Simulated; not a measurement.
# Electroresistance of Ru/BeO/Pt, part 4 of 6

Wanted: the change of resistance of Ru/BeO/Pt with the barrier's polarity. The lower electrode is Ru hcp(0001), the upper one Pt fcc(111); the barrier is BeO wurtzite(0001) (whole bilayers). In the first transport cell, after relaxation, the nearest pair of electrode and barrier is Ru–O at 2.14 Å, along the normal, at the lower face and Pt–Be at 2.40 Å, along the normal, at the upper one. All share a net of side 2.71 Å, which strains the lower electrode by -0.4 %, the upper one by -3.5 % and the barrier by +0.0 %, against typed lattice constants near PBE's. The first steps treat the bulk electrodes alone.

PBE DFT, plane waves, PAW files (the session's first sound run).

So far. Step 4 (Relaxing the interfaces, polarity O face on the lower …): The largest force component on a free atom ends at 0.016 eV/Å. The work functions of the outer faces are 4.96 and 5.76 eV. Step 5 (Transmission over a wide range of energy, polarity O …): At the Fermi level the transmission is 2.9e-5, as a zone mean for one spin on this coarse mesh. At the Fermi level the layers of this cell's barrier hold from 1.5e-4 to 0.043 states an eV and atom.

## 6. Conductance on a fine mesh, polarity O face on the lower electrode, gap between the electrodes 11.65 Å

Level of this step: PBE DFT, plane waves, PAW files; ballistic transmission by layer matching between semi-infinite leads.

The conductance needs T(E) within ten thermal energies of the Fermi level, on steps under 1.5 kT, and a finer mesh (36×36), since the current can rest on few wavevectors.

The input, input.yaml:

```yaml
crystal:
  lattice:
    - [2.71, 0.0, 0.0]
    - [-1.355, 2.3469288443, 0.0]
    - [0.0, 0.0, 63.911234409]
  atoms:
    - { symbol: Ru, position: [0.33333333, 0.66666667, 0.1095269097] }
    - { symbol: Ru, position: [0.0, 0.0, 0.1432179767] }
    - { symbol: Ru, position: [0.33333333, 0.66666667, 0.1769090436] }
    - { symbol: Ru, position: [0.0, 0.0, 0.2106001106] }
    - { symbol: Ru, position: [0.33333333, 0.66666667, 0.2442911775] }
    - { symbol: Ru, position: [0.0, 0.0, 0.2779822445] }
    - { symbol: Ru, position: [0.33333333, 0.66666667, 0.3116733114] }
    - { symbol: Ru, position: [0.0, 0.0, 0.3453643784] }
    - { symbol: Ru, position: [0.33333333, 0.66666667, 0.3790554453] }
    - { symbol: Ru, position: [0.0, 0.0, 0.4127465123] }
    - { symbol: Ru, position: [0.33333333, 0.66666667, 0.4449992502] }
    - { symbol: O, position: [0.33333333, 0.66666667, 0.478433323] }
    - { symbol: Be, position: [0.66666667, 0.33333333, 0.4861128808] }
    - { symbol: O, position: [0.66666667, 0.33333333, 0.5125243385] }
    - { symbol: Be, position: [0.33333333, 0.66666667, 0.5207498194] }
    - { symbol: O, position: [0.33333333, 0.66666667, 0.5470012432] }
    - { symbol: Be, position: [0.66666667, 0.33333333, 0.5552277285] }
    - { symbol: O, position: [0.66666667, 0.33333333, 0.5815345585] }
    - { symbol: Be, position: [0.33333333, 0.66666667, 0.5897578557] }
    - { symbol: Pt, position: [0.33333333, 0.66666667, 0.6273052352] }
    - { symbol: Pt, position: [0.66666667, 0.33333333, 0.6657839713] }
    - { symbol: Pt, position: [0.0, 0.0, 0.7032321578] }
    - { symbol: Pt, position: [0.33333333, 0.66666667, 0.7406803443] }
    - { symbol: Pt, position: [0.66666667, 0.33333333, 0.7781285308] }
    - { symbol: Pt, position: [0.0, 0.0, 0.8155767173] }
    - { symbol: Pt, position: [0.33333333, 0.66666667, 0.8530249038] }
    - { symbol: Pt, position: [0.66666667, 0.33333333, 0.8904730903] }
kpoints:
  mp_grid: { grid: [12, 12, 1] }
scf:
  occupations: { method: fermi_dirac, width: 0.1 }
  max_iter: 150
hamiltonian:
  xc: pbe
output:
  transmission:
    kmesh: [36, 36]
    e_range: [-0.26, 0.27]
    de: 0.0375
    leads: [[4, 6], [23, 24]]
```

The run is started by

```bash
$ dft run input.yaml --threads 4 --pin off --max-ram 12288MiB --backend cpu --events-out ev --progress --plain --runs-dir out
```

Numbers of over 12 decimals in the logs are rounded to 6 here.

Output:

```text
[...]
Crystal: 27 atoms, lattice volume = 406.487 Å³
Basis set: ecut = 420 eV, 8031 PW (Γ)
Bands: 212, of which v1, the nominal top of the filled ones, is band 176 counted from 1 (175 counted from 0)
Symmetry: 6 space group operations
[...]
k-points: 19 of 144 (time reversal used)
[...]
SCF iter   1: F=—  HF=-167500.013007 eV  |F-HF|=—  |Δ(HF+E_count)|=         —  Δρ=2.10e-2  dr2=1.28e2  ethr=1.77e-3  ⟨swp⟩=7.2  Hψ=16197  notcnv=0  defer=108
[...]
SCF iter  12: F=-167499.648888 eV  HF=-167499.648888 eV  |F-HF|=4.03e-8  |Δ(HF+E_count)|=   5.24e-9  Δρ=1.31e-6  dr2=4.19e-8  ethr=2.84e-11  ⟨swp⟩=12.1  Hψ=11154  notcnv=0
SCF 1 converged in 12 iterations: F = -167499.648888 eV  dr2 = 4.19e-8
[...]
transmission: 788 of 7874 steps passed
transmission: 1575 of 7874 steps passed
[...]
transmission: 7874 of 7874 steps passed
SCF converged after 12 iterations
Free energy (F): -167499.648888 eV
[...]
Internal energy: -167498.966087 eV  (E = F + TS)
E sigma→0 (E₀):  -167499.307487 eV
Entropy (-TS):   -0.682802 eV (-25.289 meV/atom)
Fermi energy:    15.687221 eV
[...]
--- Band table (eV; the first three rows and the last of 19) ---
  k-point 0: bands = [... 172 lower, 14.6852, 14.6900, 14.7020, 14.7020, 14.8845, 14.9815, 14.9815, 15.0386, ... 32 higher]
  k-point 1: bands = [... 172 lower, 14.4265, 14.5103, 14.5704, 14.6042, 14.6810, 14.8358, 14.8953, 14.9685, ... 32 higher]
  k-point 2: bands = [... 172 lower, 14.4063, 14.4415, 14.4737, 14.4838, 14.6022, 14.6080, 14.6679, 14.8754, ... 32 higher]
  k-point 18: bands = [... 172 lower, 15.4003, 15.9265, 16.2872, 16.4812, 16.6621, 16.6731, 16.7239, 16.7386, ... 32 higher]
--- Transmission ---
  basis      : 55 plane waves across, 62 finite elements along
  points     : 127, standing for a mesh of 36 x 36
  filling    : by the input's occupations and mesh, since the crystals that have channels conduct as metals do. If one of these is a semiconductor, that mesh has misplaced its level
[...]
filled         : 9.3 meV over the level at which it is neutral
    channels       : 1.344136e0 a spin
    conductance    : 1.6394e15 S/m² at 300 K; may be off by some 0.0 % by where its bands' edges are placed, 3.5 % from the k-mesh, 0.3 % from the distance to neutral
    slowest decay  : 0.0531 /Å at (0.3056, 0.0000)
[...]
filled         : 34.1 meV over the level at which it is neutral
    channels       : 1.185185e0 a spin
[...]
slowest decay  : 0.0086 /Å at (0.3333, 0.2778)
  junction   : crystal 0 to crystal 1, 17.39 to 47.84 Å
    transmission   : 3.906238e-5 a spin
    conductance    : 4.8228e10 S/m² at 300 K (3.6355e10 on every other point, 4.3875e10 on every other energy)
    error estimate : 9.0 % from the energy spacing and 186.2 % from band edges of the leads and from resonances (wavevectors taken as independent; lower de), 54.4 % from the k-mesh, 115.1 % from the steps of its leads' Hamiltonians or their offsets (lay more layers), 4.0 % from the distance to neutral
    resistance     : 2.0734e1 Ω µm² beyond half of each lead's own
```

Run time: 4.1 min. Hardware: 4 threads of Arm Neoverse V2, shared host; peak memory 2.5 GiB; 12 min of CPU time.

This step gave:

```
transmission at the Fermi level (a spin, zone mean) : 3.91e-5
channels of the lower lead                          : 1.344
channels of the upper lead                          : 1.185
ballistic conductance of the lower lead             : 1.64e15 S/m²
ballistic conductance of the upper lead             : 1.46e15 S/m²
junction conductance                                : 4.82e10 S/m²
error estimates by source, in the log's order       : 9, 186.2, 54.4, 115.1, 4 %
resistance-area product beyond the leads            : 20.73 Ω um²
```

One spin. The transmission, zone mean by energy, zero at the Fermi level:

| energy (eV) | transmission, zone mean |
| --- | --- |
| -0.260 | 5.8e-5 |
| -0.223 | 4.2e-5 |
| -0.185 | 4.1e-5 |
| -0.147 | 4.3e-5 |
| -0.110 | 4.0e-5 |
| -0.072 | 3.6e-5 |
| -0.035 | 3.6e-5 |
| 0.003 | 3.9e-5 |
| 0.040 | 4.2e-5 |
| 0.077 | 4.1e-5 |
| 0.115 | 5.6e-5 |
| 0.152 | 9.6e-5 |
| 0.190 | 2.4e-5 |
| 0.228 | 2.4e-5 |
| 0.265 | 2.1e-5 |

One spin. The open channels, zone mean by energy, zero at the Fermi level:

```csv
energy (eV),lower lead,upper lead
-0.260,1.43,1.74
-0.223,1.42,1.66
-0.185,1.48,1.64
-0.147,1.46,1.59
-0.110,1.43,1.46
-0.072,1.39,1.39
-0.035,1.35,1.28
0.003,1.34,1.19
0.040,1.31,1.12
0.077,1.32,1.04
0.115,1.40,1.03
0.152,1.37,1.01
0.190,1.34,0.977
0.228,1.33,0.972
0.265,1.32,0.944
```

Transmission over k1 and k2. At 0.0025 eV from the Fermi level; zeros and values more than six decades under the largest are shown at that floor.

log10 of the mean of each cell; the least values stand at a floor. Values, 12 rows by 16 columns:
```
-4.1 -4.1 -4.1 -5.3 -6.8 -5.7 -4.8 -3.9 -4.0 -4.5 -5.3 -5.8 -6.3 -5.9 -5.4 -4.7
-4.7 -4.1 -4.8 -5.2 -6.1 -6.4 -5.6 -5.0 -4.3 -4.2 -5.3 -5.8 -6.9 -7.7 -6.4 -5.7
-5.6 -5.5 -5.4 -4.6 -4.6 -4.5 -4.6 -4.7 -4.7 -5.0 -5.6 -5.7 -6.2 -6.9 -6.9 -6.1
-5.5 -8.6 -6.3 -4.5 -5.4 -5.3 -5.0 -5.0 -5.2 -4.7 -4.8 -7.4 -5.9 -5.5 -5.9 -5.7
-4.7 -5.1 -5.7 -4.5 -5.4 -4.7 -4.4 -4.5 -4.5 -4.9 -4.8 -4.6 -5.8 -5.1 -4.7 -5.0
-4.0 -3.9 -4.9 -4.7 -5.2 -4.8 -4.5 -2.9 -3.0 -4.0 -4.7 -5.2 -4.6 -4.5 -4.1 -4.0
-4.2 -4.2 -4.1 -5.0 -4.6 -5.2 -4.6 -3.7 -3.0 -3.7 -4.5 -5.2 -4.8 -4.8 -4.2 -4.1
-5.0 -5.1 -5.2 -5.4 -5.6 -4.6 -4.9 -4.8 -4.5 -4.5 -4.6 -5.2 -4.8 -4.6 -5.9 -5.4
-5.6 -6.1 -6.0 -5.6 -6.6 -7.0 -4.8 -4.8 -5.2 -5.3 -5.4 -5.4 -4.7 -4.8 -8.6 -6.2
-5.6 -6.6 -8.6 -7.0 -5.8 -5.4 -5.2 -5.0 -4.8 -4.6 -4.5 -4.6 -4.7 -5.2 -5.2 -5.3
-4.9 -5.9 -6.5 -7.3 -6.3 -5.7 -4.7 -4.0 -4.3 -4.3 -6.1 -8.6 -5.9 -4.4 -3.9 -4.2
-4.1 -4.7 -5.3 -5.7 -5.8 -5.6 -4.9 -4.1 -4.0 -4.4 -5.2 -5.7 -5.7 -5.2 -4.4 -4.0
```
Columns: k1 (b1) from -0.5 to 0.472; rows upwards: k2 (b2) from -0.5 to 0.472.

G = 4.8e10 S/m² (1/G = 20.7 Ω µm²). Apart from band edges and resonances, the largest error estimate is 115 %, from the leads' potential steps. For edges and narrow resonances that could lie between the energies solved the program puts 186 %, while dropping every other energy moves G by 9 %. In the worse lead the potential repeats within 49 meV, which the program flags as too much for a lead, so G carries that doubt. By hand, Landauer's formula with T at one energy: G = (e²/h) ΣT / A = 3.874e-5 S × 7.8e-5 / 6.360 Å² = 4.8e10 S/m², with T summed over both spins. The printed value averages T over the Fermi window and is 1.0 times this.

## 7. Relaxation, polarity Be face on the lower electrode

This step: PBE DFT, plane waves, PAW files.

System of this step: Ru/BeO/Pt. The cell holds 16 atoms: 4 Ru, 4 Be, 4 O and 4 Pt. Cell: a = 2.710 Å, b = 2.710 Å, c = 41.176 Å, α = 90.0°, β = 90.0°, γ = 120.0°. Vacuum lies along c.

The new interface needs a relaxation of its own, since bond lengths at the faces set the dipole and the overlap. A short slab in vacuum serves: only the barrier and the layers next to it are taken over, and later cells can add or drop layers in the barrier's middle. The dipole correction removes the field that unlike faces would set up across the vacuum.

The input, input.yaml:

```yaml
crystal:
  lattice:
    - [2.71, 0.0, 0.0]
    - [-1.355, 2.3469288443, 0.0]
    - [0.0, 0.0, 41.17568952]
  atoms:
    - { symbol: Ru, position: [0.0, 0.0, 0.1942893997] }
    - { symbol: Ru, position: [0.33333333, 0.66666667, 0.2465173101] }
    - { symbol: Ru, position: [0.0, 0.0, 0.2987452204] }
    - { symbol: Ru, position: [0.33333333, 0.66666667, 0.3509731308] }
    - { symbol: Be, position: [0.33333333, 0.66666667, 0.4109599829] }
    - { symbol: O, position: [0.66666667, 0.33333333, 0.4241036608] }
    - { symbol: Be, position: [0.66666667, 0.33333333, 0.4643895678] }
    - { symbol: O, position: [0.33333333, 0.66666667, 0.4775332457] }
    - { symbol: Be, position: [0.33333333, 0.66666667, 0.5178191528] }
    - { symbol: O, position: [0.66666667, 0.33333333, 0.5309628307] }
    - { symbol: Be, position: [0.66666667, 0.33333333, 0.5712487377] }
    - { symbol: O, position: [0.33333333, 0.66666667, 0.5843924156] }
    - { symbol: Pt, position: [0.33333333, 0.66666667, 0.6346647978] }
    - { symbol: Pt, position: [0.66666667, 0.33333333, 0.6916800653] }
    - { symbol: Pt, position: [0.0, 0.0, 0.7486953328] }
    - { symbol: Pt, position: [0.33333333, 0.66666667, 0.8057106003] }
kpoints:
  mp_grid: { grid: [12, 12, 1] }
scf:
  occupations: { method: fermi_dirac, width: 0.1 }
  max_iter: 150
hamiltonian:
  xc: pbe
efield:
  axis: 3
  dipole_correction: true
relax:
  f_tol: 0.04
  max_steps: 90
output:
  forces: true
```

Output:

```text
[...]
Crystal: 16 atoms, lattice volume = 261.885 Å³
Basis set: ecut = 420 eV, 5183 PW (Γ), exchange–correlation on 40×40×576 points (8 copies of the dense FFT grid, shifted against one another)
Bands: 101, of which v1, the nominal top of the filled ones, is band 84 counted from 1 (83 counted from 0)
Symmetry: 6 space group operations
[...]
k-points: 19 of 144 (time reversal used)
[...]
SCF iter   1: F=—  HF=-76262.517947 eV  |F-HF|=—  |Δ(HF+E_count)|=         —  Δρ=7.61e-2  dr2=1.76e3  ethr=1.77e-3  p=0.089 e·Å  D=6.13e-2 V/Å  ΔV_dip=-2.53 eV  dr2_dipole=2.19e3  V_vac-E_F(+/−)=3.27/5.80 eV  ⟨swp⟩=7.7  Hψ=8589  notcnv=0  defer=36
[...]
SCF iter  12: F=-76255.428821 eV  HF=-76255.428853 eV  |F-HF|=3.18e-5  |Δ(HF+E_count)|=   1.88e-5  Δρ=3.75e-5  dr2=2.15e-5  ethr=2.38e-8  p=-0.023 e·Å  D=-1.59e-2 V/Å  ΔV_dip=0.65 eV  dr2_dipole=1.19e-5  V_vac-E_F(+/−)=5.80/5.15 eV  ⟨swp⟩=3.6  Hψ=7888  notcnv=0
SCF 1 converged in 12 iterations: F = -76255.428821 eV  dr2 = 2.15e-5
[...]
relax step   1: F+E_penalty+E_count = -76255.42882146 eV  Δ(F+E_penalty+E_count) = +0.000e0 eV  max|allowed force component| = 1.697e0 eV/Å  Δτ_max = 0.0000 Å  (12 SCF iters, dr2 threshold 4.00e-5 eV, accepted)
[...]
SCF iter   1: F=—  HF=-76255.654597 eV  |F-HF|=—  |Δ(HF+E_count)|=         —  Δρ=1.57e-2  dr2=9.40e0  ethr=3.10e-3  p=-0.023 e·Å  D=-1.59e-2 V/Å  ΔV_dip=0.65 eV  dr2_dipole=7.32e0  V_vac-E_F(+/−)=5.80/5.15 eV  ⟨swp⟩=5.6  Hψ=4990  notcnv=0  defer=29
[...]
SCF iter   7: F=-76255.538963 eV  HF=-76255.539034 eV  |F-HF|=7.08e-5  |Δ(HF+E_count)|=   1.03e-5  Δρ=8.67e-5  dr2=6.78e-5  ethr=5.95e-8  p=-0.027 e·Å  D=-1.89e-2 V/Å  ΔV_dip=0.78 eV  dr2_dipole=2.00e-5  V_vac-E_F(+/−)=5.85/5.07 eV  ⟨swp⟩=3.6  Hψ=7732  notcnv=0
SCF 2 converged in 7 iterations: F = -76255.538963 eV  dr2 = 6.78e-5
relax step   2: F+E_penalty+E_count = -76255.53896325 eV  Δ(F+E_penalty+E_count) = -1.101e-1 eV  max|allowed force component| = 6.917e-1 eV/Å  Δτ_max = 0.1937 Å  (7 SCF iters, dr2 threshold 1.00e-4 eV, accepted)
[...]
SCF iter   6: F=-76255.581579 eV  HF=-76255.581598 eV  |F-HF|=1.89e-5  |Δ(HF+E_count)|=   4.01e-6  Δρ=6.23e-5  dr2=2.78e-5  ethr=1.78e-8  p=-0.026 e·Å  D=-1.78e-2 V/Å  ΔV_dip=0.73 eV  dr2_dipole=1.91e-6  V_vac-E_F(+/−)=5.82/5.09 eV  ⟨swp⟩=3.5  Hψ=8033  notcnv=0
SCF 3 converged in 6 iterations: F = -76255.581579 eV  dr2 = 2.78e-5
[...]
relax step   3: F+E_penalty+E_count = -76255.58157950 eV  Δ(F+E_penalty+E_count) = -4.262e-2 eV  max|allowed force component| = 3.853e-1 eV/Å  Δτ_max = 0.0847 Å  (6 SCF iters, dr2 threshold 2.99e-5 eV, accepted)
[...]
relax step   4: F+E_penalty+E_count = -76255.59767843 eV  Δ(F+E_penalty+E_count) = -1.610e-2 eV  max|allowed force component| = 4.347e-1 eV/Å  Δτ_max = 0.0787 Å  (7 SCF iters, dr2 threshold 2.47e-5 eV, accepted)
[...]
relax step   5: F+E_penalty+E_count = -76255.60895134 eV  Δ(F+E_penalty+E_count) = -1.127e-2 eV  max|allowed force component| = 6.618e-2 eV/Å  Δτ_max = 0.0329 Å  (6 SCF iters, dr2 threshold 5.86e-5 eV, accepted)
SCF iter   1: F=—  HF=-76255.609125 eV  |F-HF|=—  |Δ(HF+E_count)|=         —  Δρ=6.44e-4  dr2=6.60e-3  ethr=4.87e-5  p=-0.026 e·Å  D=-1.78e-2 V/Å  ΔV_dip=0.73 eV  dr2_dipole=2.51e-3  V_vac-E_F(+/−)=5.82/5.08 eV  ⟨swp⟩=2.2  Hψ=3547  notcnv=0  defer=56
[...]
SCF iter   8: F=-76255.609196 eV  HF=-76255.609196 eV  |F-HF|=4.73e-9  |Δ(HF+E_count)|=   6.75e-8  Δρ=2.18e-6  dr2=3.41e-8  ethr=5.95e-11  p=-0.026 e·Å  D=-1.78e-2 V/Å  ΔV_dip=0.73 eV  dr2_dipole=2.18e-10  V_vac-E_F(+/−)=5.82/5.08 eV  ⟨swp⟩=5.0  Hψ=6657  notcnv=0
SCF 6 converged in 8 iterations: F = -76255.609196 eV  dr2 = 3.41e-8
relax step   6: F+E_penalty+E_count = -76255.60919631 eV  Δ(F+E_penalty+E_count) = -2.450e-4 eV  max|allowed force component| = 3.781e-2 eV/Å  Δτ_max = 0.0075 Å  (8 SCF iters, accepted)
SCF converged after 8 iterations
Free energy (F): -76255.609196 eV
[...]
Internal energy: -76255.241217 eV  (E = F + TS)
E sigma→0 (E₀):  -76255.425207 eV
Entropy (-TS):   -0.367979 eV (-22.999 meV/atom)
Fermi energy:    10.248807 eV
Dipole field:    D = -0.017793 V/Å  (p = -0.025752 e·Å, saw-weighted, corrected)
Work function:   Φ+ = 5.8175 eV   Φ− = 5.0848 eV
[...]
--- Forces (eV/Å), atoms counted from 1 ---
  atom   1  Ru     0.00000000    -0.00000000    -0.00164152
  atom   2  Ru     0.00000000    -0.00000000     0.00618983
  atom   3  Ru     0.00000000     0.00000000    -0.00139085
  atom   4  Ru     0.00000000    -0.00000000     0.00551899
  atom   5  Be     0.00000000    -0.00000000     0.00119040
  atom   6  O     -0.00000000    -0.00000000    -0.03311131
  atom   7  Be     0.00000000     0.00000000     0.01648638
  atom   8  O      0.00000000     0.00000000    -0.01320520
  atom   9  Be     0.00000000    -0.00000000     0.00463953
  atom  10  O      0.00000000    -0.00000000     0.03780708
  atom  11  Be    -0.00000000     0.00000000    -0.00797686
  atom  12  O      0.00000000     0.00000000    -0.01065033
  atom  13  Pt     0.00000000     0.00000000    -0.00506357
  atom  14  Pt     0.00000000     0.00000000     0.00079118
  atom  15  Pt     0.00000000    -0.00000000    -0.00004999
  atom  16  Pt     0.00000000    -0.00000000     0.00048698
  max |Σ_I F_I| component: 2.07e-5 eV/Å
--- Relaxed structure (6 steps of the walk, 6 accepted, 0 SCFs on fresh bases) ---
  F+E_penalty+E_count = -76255.60919631 eV   max|allowed force component| = 3.781e-2 eV/Å
  atoms:
    - { symbol: Ru, position: [1.1564823207644573e-17, -4.85722573273506e-17, 0.192089] }
    - { symbol: Ru, position: [0.333333, 0.666667, 0.242844] }
    - { symbol: Ru, position: [1.1564823207644573e-17, -4.85722573273506e-17, 0.294955] }
    - { symbol: Ru, position: [0.333333, 0.666667, 0.346205] }
    - { symbol: Be, position: [0.333333, 0.666667, 0.411325] }
    - { symbol: O, position: [0.666667, 0.333333, 0.423220] }
    - { symbol: Be, position: [0.666667, 0.333333, 0.464845] }
    - { symbol: O, position: [0.333333, 0.666667, 0.476817] }
    - { symbol: Be, position: [0.333333, 0.666667, 0.518314] }
    - { symbol: O, position: [0.666667, 0.333333, 0.530248] }
    - { symbol: Be, position: [0.666667, 0.333333, 0.572134] }
    - { symbol: O, position: [0.333333, 0.666667, 0.582995] }
    - { symbol: Pt, position: [0.333333, 0.666667, 0.637260] }
    - { symbol: Pt, position: [0.666667, 0.333333, 0.695026] }
    - { symbol: Pt, position: [1.1564823207644573e-17, -4.85722573273506e-17, 0.753073] }
    - { symbol: Pt, position: [0.333333, 0.666667, 0.811334] }
```

It took 57 s on 4 threads; peak memory 1.1 GiB; 3.7 min of CPU time.

Relaxation path:

```
step  energy less that of the first step (eV)  largest force component (eV/Å)
   1                                   0.0000                          1.6972
   2                                  -0.1101                          0.6917
   3                                  -0.1528                          0.3853
   4                                  -0.1689                          0.4347
   5                                  -0.1801                          0.0662
   6                                  -0.1804                          0.0378
```

Forces are held to the 6 operations that the run works with; a distortion that breaks them can't arise in this run.

The atoms that moved most (Å):

```
atom     dx     dy      dz  length
Pt16  0.000  0.000   0.232   0.232
 Ru4  0.000  0.000  -0.196   0.196
Pt15  0.000  0.000   0.180   0.180
 Ru3  0.000  0.000  -0.156   0.156
 Ru2  0.000  0.000  -0.151   0.151
Pt14  0.000  0.000   0.138   0.138
Pt13  0.000  0.000   0.107   0.107
 Ru1  0.000  0.000  -0.091   0.091
```

This step gave:

- free energy: -76255.6092 eV
- Fermi energy: 10.25 eV
- work function, upper face: 5.817 eV
- work function, lower face: 5.085 eV
- dipole moment: -0.02575 e·Å
- dipole field: -0.01779 V/Å

The largest force component on a free atom ends at 0.038 eV/Å. The work functions of the outer faces are 5.08 and 5.82 eV.

[end of part 4 of 6]

[Logs are printed without paths, hosts, clocks, repeated set-up lines and the standing remarks that a program may print on its own settings, such as how far it seeks lower states.]

[Hosts, paths, dates, database ids (printed as entryN), source tags and the programs' standing remarks are cut or masked in the printed files.]
